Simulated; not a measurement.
# What other settings do to the phonons of Rb2Pt (built on the sites of a database entry of Li2Pd)

Which inputs matter for the phonons of Rb2Pt (built on the sites of a database entry of Li2Pd), and which break the run?

Program: an electronic-structure code. Level of theory: DFT LDA, scalar-relativistic, plane waves, norm-conserving pseudopotentials. Results are calculated unless marked as measured.

The structure was built from a prototype and need not be the compound's stable phase.

### Step 1. Set-up

The structure is hexagonal, space group P6/mmm (No. 191). Conventional cell: a = 5.401 Å, b = 5.401 Å, c = 3.200 Å, α = 90.00°, β = 90.00°, γ = 120.00°. Nearest to Rb lie 5 Rb at 3.12 to 3.20 Å and 6 Pt at 3.50 Å. Pt has 2 Pt at 3.20 Å and 12 Rb at 3.50 Å nearest. Farther neighbours are not listed.

### Step 2. Modes at Γ

The cell comes from relaxations at this level that are not shown. The zone centre comes first: it holds the modes that light can see, as far as symmetry allows. No field response is asked, since the mesh shows no gap.

File input.yaml:

```yaml
crystal:
  lattice:
    - [5.4012730199, -2.6522e-06, 0.0]
    - [-2.7006342131, 4.6776409741, 0.0]
    - [0.0, 0.0, 3.199767396]
  atoms:
    - { symbol: Rb, position: [0.3333333333, 0.6666666667, 0.5] }
    - { symbol: Rb, position: [0.6666666667, 0.3333333333, 0.5] }
    - { symbol: Pt, position: [0.0, 0.0, 0.0] }
kpoints:
  mp_grid: { grid: [9, 9, 16] }
hamiltonian:
  xc: lda
  pseudopotentials: { kind: nc }
scf:
  occupations: { method: methfessel_paxton, width: 0.2 }
output:
  eigenvalues: true
phonons:
  method: dfpt
```

Run with:

```sh
$ dft run input.yaml --threads 8 --pin off --max-ram 14336MiB --backend cpu --events-out ev --progress --plain --runs-dir out
```

The program printed:

```text
zone centre: on kpoints.mp_grid the ground state, and the responses unless they are solved on pairs of k-points, stand on 225 of the mesh's 1296 k-points, reduced under 4 symmetry operations, with k and −k counted as one. Each operation leaves every solved displacement unchanged or reverses it
Engine: dft, aarch64-unknown-linux-gnu
Pseudopotentials: kind: nc
Pseudopotential: Rb, nc, valence charge 9, recommended cutoff 571.439111 eV (normal), Rb.nc.paw (PseudoDojo's, or run here from an input of PseudoDojo's: the run reads no file of this project's for it)
Pseudopotential: Pt, nc, valence charge 18, recommended cutoff 1142.878222 eV (normal), Pt.nc.paw (PseudoDojo's, or run here from an input of PseudoDojo's: the run reads no file of this project's for it)
Functional definition: SPW92
  exchange = slater_x
  correlation = pw_c
Crystal: 3 atoms, lattice volume = 80.843 Å³
Basis set: ecut = 1142.878222 eV, 7103 PW (Γ), exchange–correlation on 120×120×72 points (8 copies of the dense FFT grid, shifted against one another)
Bands: 22, of which v1, the nominal top of the filled ones, is band 18 counted from 1 (17 counted from 0)
Symmetry: 24 space group operations
k-points: 225 of 1296 (irreducible under 4 space group operations, time reversal used)
Non-local potential: Rb, projectors of the file, l = 0: 2, l = 1: 2, l = 2: 2
Non-local potential: Pt, projectors of the file, l = 0: 2, l = 1: 2, l = 2: 2, l = 3: 2
Initial density: superposition of atomic densities (chi_scale 0.1, normalization cell, long waves kept (reshape's long-wave potential 0.00 eV rms))
Initial wavefunctions: pseudopotential atomic-orbital guess
Functional: x = slater, c = lda
SCF iter   1: F=—  HF=-5040.647747 eV  |F-HF|=—  |Δ(HF+E_count)|=         —  Δρ=2.46e-1  dr2=1.09e2  ethr=3.10e-3  ⟨swp⟩=7.8  Hψ=61561  notcnv=0
automatic band count: the SCF goes on with 26 bands, as 22 were too few: they end inside the smearing window of the response
preconditioner: auto → Kerker (q_TF=auto, 2.384 Å⁻¹)  [metal: Δε(μ)=0.011 eV  Ē_g=10.995 eV  σ=0.200 eV  W_gap=0.05  n_scr=26 (ndim 8)  ℏωp=20.2 eV  f_vac=0.000  D(μ)=4.48/eV (n_scr^D=44)]
SCF iter   2: F=—  HF=-5033.485940 eV  |F-HF|=—  |Δ(HF+E_count)|=    7.16e0  S|Δr|=    0.00e0  Δρ=1.04e-1  dr2=1.18e1  ethr=3.10e-3  ⟨swp⟩=4.7  Hψ=21902  notcnv=0  defer=373
SCF iter   3: F=—  HF=-5031.018981 eV  |F-HF|=—  |Δ(HF+E_count)|=    2.47e0  S|Δr|=    0.00e0  Δρ=3.62e-2  dr2=1.56e0  ethr=3.10e-3  ⟨swp⟩=2.3  Hψ=12829  notcnv=0  defer=504
SCF iter   4: F=—  HF=-5030.709519 eV  |F-HF|=—  |Δ(HF+E_count)|=   3.09e-1  S|Δr|=    0.00e0  Δρ=6.68e-3  dr2=1.96e-2  ethr=3.10e-3  ⟨swp⟩=2.0  Hψ=9482  notcnv=0  defer=511
SCF iter   5: F=—  HF=-5030.706482 eV  |F-HF|=—  |Δ(HF+E_count)|=   3.04e-3  S|Δr|=    0.00e0  Δρ=4.28e-3  dr2=1.02e-2  ethr=5.45e-5  ⟨swp⟩=2.0  Hψ=8977  notcnv=0  defer=511
SCF iter   6: F=—  HF=-5030.704623 eV  |F-HF|=—  |Δ(HF+E_count)|=   1.86e-3  S|Δr|=    0.00e0  Δρ=1.22e-3  dr2=1.34e-3  ethr=2.82e-5  ⟨swp⟩=1.0  Hψ=5338  notcnv=0  defer=511
SCF iter   7: F=—  HF=-5030.704526 eV  |F-HF|=—  |Δ(HF+E_count)|=   9.71e-5  S|Δr|=    0.00e0  Δρ=3.46e-4  dr2=4.17e-5  ethr=3.72e-6  ⟨swp⟩=2.3  Hψ=6952  notcnv=0  defer=511
SCF iter   8: F=—  HF=-5030.704523 eV  |F-HF|=—  |Δ(HF+E_count)|=   3.60e-6  S|Δr|=    0.00e0  Δρ=1.56e-4  dr2=5.04e-5  ethr=1.16e-7  ⟨swp⟩=2.0  Hψ=9031  notcnv=0  defer=511
SCF iter   9: F=—  HF=-5030.704510 eV  |F-HF|=—  |Δ(HF+E_count)|=   1.21e-5  S|Δr|=    0.00e0  Δρ=7.01e-5  dr2=1.09e-5  ethr=1.16e-7  ⟨swp⟩=1.0  Hψ=5334  notcnv=0  defer=511
SCF iter  10: F=—  HF=-5030.704513 eV  |F-HF|=—  |Δ(HF+E_count)|=   2.01e-6  S|Δr|=    0.00e0  Δρ=1.45e-5  dr2=3.33e-7  ethr=3.03e-8  ⟨swp⟩=2.0  Hψ=6015  notcnv=0  defer=511
SCF iter  11: F=—  HF=-5030.704631 eV  |F-HF|=—  |Δ(HF+E_count)|=   1.18e-4  S|Δr|=    0.00e0  Δρ=2.75e-6  dr2=5.56e-9  ethr=9.26e-10  ⟨swp⟩=2.0  Hψ=7500  notcnv=0  defer=511
SCF iter  12: F=—  HF=-5030.704631 eV  |F-HF|=—  |Δ(HF+E_count)|=  1.04e-10  S|Δr|=    0.00e0  Δρ=6.05e-7  dr2=2.53e-10  ethr=1.55e-11  ⟨swp⟩=2.3  Hψ=9665  notcnv=0  defer=511
SCF iter  13: F=—  HF=-5030.704631 eV  |F-HF|=—  |Δ(HF+E_count)|=  2.09e-11  S|Δr|=    0.00e0  Δρ=2.06e-7  dr2=4.67e-11  ethr=1.00e-12  ⟨swp⟩=2.1  Hψ=8117  notcnv=0  defer=511
SCF iter  14: F=-5030.704631 eV  HF=-5030.704631 eV  |F-HF|=9.09e-13  |Δ(HF+E_count)|=  2.73e-12  S|Δr|=    0.00e0  Δρ=3.76e-8  dr2=8.95e-13  ethr=1.00e-12  ⟨swp⟩=14.4  Hψ=34972  notcnv=0
SCF 1 converged in 14 iterations: F = -5030.704631 eV  dr2 = 8.95e-13
DFPT response loops at Γ: preconditioner auto → Kerker (q_TF=auto, 2.384 Å⁻¹) (partly filled bands, converged f_vac=0.000); β = 1.00, the filter's whole step (`scf.mixing.beta` (0.50) is not read by the response loops under this deck's `scf.mixing.preconditioner`; to damp them name `kerker` or `kerker_dos`, under which they read `scf.mixing.beta`, and type it under 1.00, their step now; both keys bind the ground state too); Broyden in place of MSR1
SCF converged after 14 iterations
Stability not checked: this state was not tested for a lower state beside it, because cold or Methfessel-Paxton smearing, or corrected tetrahedra, fill the levels in a way that the test cannot read (fill_not_monotonic; see scf.lower_state_search)
Free energy (F): -5030.704631 eV
Harris-Foulkes:  -5030.704631 eV  (|F-HF|=9.09e-13)
Internal energy: -5030.698827 eV  (E = F + TS)
E sigma→0 (E₀):  -5030.703180 eV
Entropy (-TS):   -0.005803 eV (-1.934 meV/atom)
Fermi energy:    10.754859 eV
--- Per-component energies (eV) ---
  E_band       = -410.675767
  E_kinetic    = 1416.593847
  E_local      = -3570.750164  (includes V_loc(G=0)·N_el)
  E_nonlocal   = 147.840336
  E_hartree    = 1173.618878
  E_xc         = -1027.615519
  E_vxc        = -751.597510  (∫ρ·V_xc dr)
  E_ewald      = -3170.386205
  E_smearing   = -0.005803  (= −TS)
  E_closure    = -0.000000  (closes the sum)
  Σ components = -5030.704631   (vs F -5030.704631, Δ=0.00e0)
--- Band table (eV; the first three rows and the last of 225) ---
  k-point 0: bands = [... 14 lower, 8.7785, 8.7785, 9.5236, 9.5236, 12.0989, 12.0989, 12.9022, 14.0652, ... 4 higher]
  k-point 1: bands = [... 14 lower, 8.7685, 8.7685, 9.4500, 9.4500, 12.1833, 12.1833, 13.0700, 14.2825, ... 4 higher]
  k-point 2: bands = [... 14 lower, 8.7377, 8.7377, 9.2615, 9.2615, 12.4010, 12.4010, 13.5484, 14.9122, ... 4 higher]
  k-point 224: bands = [... 14 lower, 8.3341, 8.7427, 8.8302, 11.3124, 11.4868, 11.7768, 12.2554, 15.0198, ... 4 higher]
--- Phonons (Γ-DFPT): 4 representative perturbations + reference, on 225 of 1296 k-points (Σ response iterations 12) ---
  k mesh reduced under 4 symmetry operations, with k and −k counted as one. Each operation leaves every solved displacement unchanged or reverses it
  ASR residual: 2.179e-4 → 0.000e0 eV/Å²; symmetrization residual: 1.594e-4 eV/Å²
  ASR residual per site (eV/Å²): 2.53e-5 2.53e-5 2.18e-4
  Γ frequencies (cm⁻¹): -34.61 0.00 0.00 0.00 46.07 63.65 63.65 137.08 137.08
  non-analytic LO–TO correction: not included (Born effective charges unavailable; polar crystals: no LO–TO splitting at Γ)
```

It took 74 s on 8 threads of Arm Neoverse V2, shared host; peak memory 4.9 GiB.

In the SCF lines HF is the Harris–Foulkes energy and dr2 the Hartree energy of the density residual, in eV; the loop may stop once dr2 is under the threshold and the program's other checks hold. Hψ counts applications of the Hamiltonian.

Numbers from this step:

* volume per atom: 26.95 Å³
* gap on the k-mesh: 0 eV
* sum-rule residual before enforcement: 2.18e-4 eV/Å²
* point group: 6/mmm
* highest optical mode at the zone centre (no LO-TO term): 137.1 cm⁻¹
* lowest optical zone-centre mode: -34.61 cm⁻¹

Patterns of degenerate modes are one choice out of their space. The modes at Γ (shares of kinetic energy by element, %) (negative means imaginary):

```csv
mode,frequency (cm⁻¹),symmetry,Rb %,Pt %
1,-34.6,B1g,100,0
2,0.0,acoustic,47,53
3,0.0,acoustic,47,53
4,0.0,acoustic,47,53
5,46.1,A2u,53,47
6,63.6,E1u,53,47
7,63.6,E1u,53,47
8,137.1,E2g,100,0
9,137.1,E2g,100,0
```

Displacements in mode 1 (-34.6 cm⁻¹), the largest set to 1:
```
Rb1  0.00  0.00  1.00
Rb2  0.00  0.00 -1.00
Pt3  0.00  0.00  0.00
```

Displacements in mode 7 (63.6 cm⁻¹), the largest set to 1:
```
Rb1 -0.65 -1.00  0.00
Rb2 -0.65 -1.00  0.00
Pt3  0.57  0.88  0.00
```

Before it was imposed, the acoustic sum rule was missed by 2.2e-4 eV/Å². Small misses are needed for a sound result but don't prove that mesh and cutoff are converged. The lowest optical mode is imaginary, 34.6i cm⁻¹, so the energy falls along it.

### Step 3. Response at finite wavevector

Stability and thermal properties need the whole zone. Linear response on a 2×2×2 q mesh gives force constants as far as a supercell of that size would.

input.yaml, the sections that differ from step 2:

```yaml
kpoints:
  mp_grid: { grid: [10, 10, 16] }
phonons:
  method: dfpt
  qmesh: [2, 2, 2]
  temperatures: { t_max: 1000, t_step: 50 }
  qpath:
    path:
      - [[0.0, 0.0, 0.0], [0.5, 0.0, 0.0], [0.33333333, 0.33333333, 0.0], [0.0, 0.0, 0.0], [0.0, 0.0, 0.5], [0.5, 0.0, 0.5], [0.33333333, 0.33333333, 0.5], [0.0, 0.0, 0.5]]
      - [[0.5, 0.0, 0.5], [0.5, 0.0, 0.0]]
      - [[0.33333333, 0.33333333, 0.5], [0.33333333, 0.33333333, 0.0]]
    npoints: 10
# crystal, hamiltonian, scf, output: as in step 2
```

The program printed:

```text
Warning: phonons: the dynamical matrix that this run interpolates holds no multipole term above the dipole-dipole one, and a site of this crystal is no centre of inversion, so its interpolated transverse optical and acoustic branches and sound speeds can stay off near Gamma, and the density of states and the thermodynamics with them. What a run solves at a wave vector of phonons.qpoints, Gamma apart, where the deck admits one, is free of this, and under fd what a larger phonons.supercell samples
[...]
Crystal: 3 atoms, lattice volume = 80.843 Å³
Basis set: ecut = 1142.878222 eV, 7103 PW (Γ), exchange–correlation on 120×120×72 points (8 copies of the dense FFT grid, shifted against one another)
Bands: 22, of which v1, the nominal top of the filled ones, is band 18 counted from 1 (17 counted from 0)
Symmetry: 24 space group operations
k-points: 126 of 1600
[...]
SCF iter   1: F=—  HF=-5040.647420 eV  |F-HF|=—  |Δ(HF+E_count)|=         —  Δρ=2.46e-1  dr2=1.09e2  ethr=3.10e-3  ⟨swp⟩=7.8  Hψ=34403  notcnv=0
[...]
SCF iter  14: F=-5030.704685 eV  HF=-5030.704685 eV  |F-HF|=0.00e0  |Δ(HF+E_count)|=  2.73e-12  S|Δr|=    0.00e0  Δρ=3.92e-8  dr2=8.59e-13  ethr=1.00e-12  ⟨swp⟩=14.1  Hψ=19402  notcnv=0
SCF 1 converged in 14 iterations: F = -5030.704685 eV  dr2 = 8.59e-13
[...]
iter 1 solved again at ethr=1.58e-6 eV; its pass at ethr=3.10e-3 eV (dr2=5.69e-4 eV) is discarded
SCF iter   1: F=—  HF=-5030.704562 eV  |F-HF|=—  |Δ(HF+E_count)|=         —  Δρ=1.27e-6  dr2=1.08e-9  ethr=1.58e-6  ⟨swp⟩=3.0  Hψ=22917  notcnv=0
eigensolver tolerance schedule: the retry pair's looser diagonalisation over-reported the residual by 529096.87 of it (diagonalisation noise at an unbounded share of the residual, at the tolerance the schedule requests for it); recorded, not acted on — ethr = c·dr2/N_el stays at c = 1.0e-1
[...]
SCF iter   2: F=—  HF=-5030.704685 eV  |F-HF|=—  |Δ(HF+E_count)|=   1.23e-4  S|Δr|=    0.00e0  Δρ=1.10e-6  dr2=1.23e-9  ethr=2.99e-12  ⟨swp⟩=4.4  Hψ=9650  notcnv=0
[...]
SCF iter   6: F=-5030.704685 eV  HF=-5030.704685 eV  |F-HF|=7.28e-12  |Δ(HF+E_count)|=  9.09e-13  S|Δr|=    0.00e0  Δρ=1.02e-7  dr2=6.41e-12  ethr=1.00e-12  ⟨swp⟩=2.9  Hψ=6530  notcnv=0
SCF 2 converged in 6 iterations: F = -5030.704685 eV  dr2 = 6.41e-12
phonons: the bands overlap, so this run is a metal and interpolates without the dipole-dipole term. If the crystal is really an insulator or semiconductor, its LO-TO splitting is missing
NSCF: frozen V_eff on 126 k-points
[...]
DFPT response loops at q = (0, 0, 0) (fractional): preconditioner auto → Kerker (q_TF=auto, 2.384 Å⁻¹) (partly filled bands, converged f_vac=0.000); β = 1.00, the filter's whole step (`scf.mixing.beta` (0.50) is not read by the response loops under this deck's `scf.mixing.preconditioner`; to damp them name `kerker` or `kerker_dos`, under which they read `scf.mixing.beta`, and type it under 1.00, their step now; both keys bind the ground state too); Broyden in place of MSR1
[...]
SCF converged after 14 iterations
[...]
Free energy (F): -5030.704685 eV
[...]
Internal energy: -5030.699326 eV  (E = F + TS)
E sigma→0 (E₀):  -5030.703345 eV
Entropy (-TS):   -0.005358 eV (-1.786 meV/atom)
Fermi energy:    10.754955 eV
[...]
--- Band table (eV; the first three rows and the last of 126) ---
  k-point 0: bands = [... 14 lower, 8.7786, 8.7786, 9.5236, 9.5236, 12.0988, 12.0988, 12.9023, 14.0653, ... 4 higher]
  k-point 1: bands = [... 14 lower, 8.7686, 8.7686, 9.4500, 9.4500, 12.1832, 12.1832, 13.0701, 14.2827, ... 4 higher]
  k-point 2: bands = [... 14 lower, 8.7378, 8.7378, 9.2616, 9.2616, 12.4010, 12.4010, 13.5485, 14.9123, ... 4 higher]
  k-point 125: bands = [... 14 lower, 8.3321, 8.8596, 8.8982, 11.3074, 11.6755, 11.7038, 12.0856, 15.0275, ... 4 higher]
--- Phonons (Γ-DFPT): 4 representative perturbations + reference (Σ response iterations 8) ---
  ASR residual: 1.957e-4 → 0.000e0 eV/Å²; symmetrization residual: 1.594e-4 eV/Å²
  ASR residual per site (eV/Å²): 4.60e-5 4.60e-5 1.96e-4
  Γ frequencies (cm⁻¹): -34.67 0.00 0.00 0.00 46.10 63.58 63.58 136.93 136.93
--- Phonons (arbitrary-q DFPT): 4 irreducible q on the 2×2×2 mesh ---
  q = [0.0000, 0.0000, 0.0000] (star 1, of the zone-centre solve; hermiticity 4.85e-5, symmetrization 2.43e-5): -34.67 -0.00 -0.00 -0.00 46.10 63.58 63.58 136.93 136.93
  q = [0.0000, 0.0000, -0.5000] (star 1, 4 solved perturbations in 810 linear systems a pass and spin channel, the states on 279 of 1600 k-point pairs; hermiticity 1.05e-3, symmetrization 5.27e-4, the responses' own estimated error 3.7e-4 eV/Å²): -67.54 8.14 8.14 64.97 64.97 123.00 124.16 124.16 148.09
  q = [0.0000, -0.5000, 0.0000] (star 3, 6 solved perturbations on 279 of 1600 k-point pairs; hermiticity 3.81e-3, symmetrization 4.27e-5, the responses' own estimated error 3.6e-4 eV/Å²): -24.64 2.76 26.57 32.02 41.53 61.39 80.32 124.49 140.70
[...]
sum rule: each row above includes the acoustic sum rule's correction from the zone centre's row sums; it moved no ω² by more than (0.52 cm⁻¹)²
  mesh force constants: q→R imaginary residual 1.91e-17; ASR residual 1.957e-4 → 0.000e0 eV/Å²; symmetrization residual 2.220e-15 eV/Å²
  interpolated dispersion: 93 rows × 9 modes
  density of states and harmonic sums: on the 14×14×20 q-mesh, interpolated from the force constants of a 2×2×2 supercell (no non-analytic term)
  largest difference from the sums on the solved wave vectors: F 1.39e-2 eV, S 5.61e-5 and C_V 2.33e-5 eV/K
  zero-point energy: 0.038286 eV/cell   skipped modes (ω ≤ 0): 391, of them read as no rigid motion or as one in doubt: 388 (1.481e0 modes/cell left out, lowest -69.91 cm⁻¹)   left out of the sums: 1.65e-1 of the cell's modes: C_V's classical limit lies that fraction below 3 k_B per atom; for a crystal, a wire or a layer, F and S can be off by more, and a phonons.interpolated_qmesh denser along its periods is the remedy for the sampling
```

The job ended after 4.7 min (8 threads; peak memory 4.6 GiB; 37 min of CPU time).

Numbers from this step:

- sum-rule residual before enforcement: 1.96e-4 eV/Å²
- lowest frequency on the path: -69.91 cm⁻¹
- highest frequency on the path or at a solved wavevector: 148.1 cm⁻¹
- highest optical mode at the zone centre (no LO-TO term): 136.9 cm⁻¹
- lowest optical zone-centre mode: -34.67 cm⁻¹
- lowest mode on the q mesh (acoustic modes at Γ apart): -69.91 cm⁻¹

Frequencies (cm⁻¹) solved at each irreducible wavevector; negative means imaginary. Frequencies by wavevector, by row:

```csv
q in reciprocal lattice units,star,mode 1,mode 2,mode 3,mode 4,mode 5,mode 6,mode 7,mode 8,mode 9
0 0 0,1,-34.7,0,0,0,46.1,63.6,63.6,136.9,136.9
0 0 -0.5,1,-67.5,8.1,8.1,65,65,123,124.2,124.2,148.1
0 -0.5 0,3,-24.6,2.8,26.6,32,41.5,61.4,80.3,124.5,140.7
0 -0.5 -0.5,3,-69.9,-27.3,67.1,67.2,67.3,108.4,127.1,130.4,137.5
```

Symmetry leaves 4 wavevectors to solve. The lowest mode among them, the acoustic zeros apart, lies at q = (0, -0.5, -0.5) and is imaginary, 69.9i cm⁻¹, so the energy falls along it.

(Continued in part 2 of 2.)

[Logs are printed without paths, hosts, clocks, repeated set-up lines and the standing remarks that a program may print on its own settings, such as how far it seeks lower states.]

[Hosts, paths, dates, database ids (printed as entryN), source tags and the programs' standing remarks are cut or masked in the printed files.]
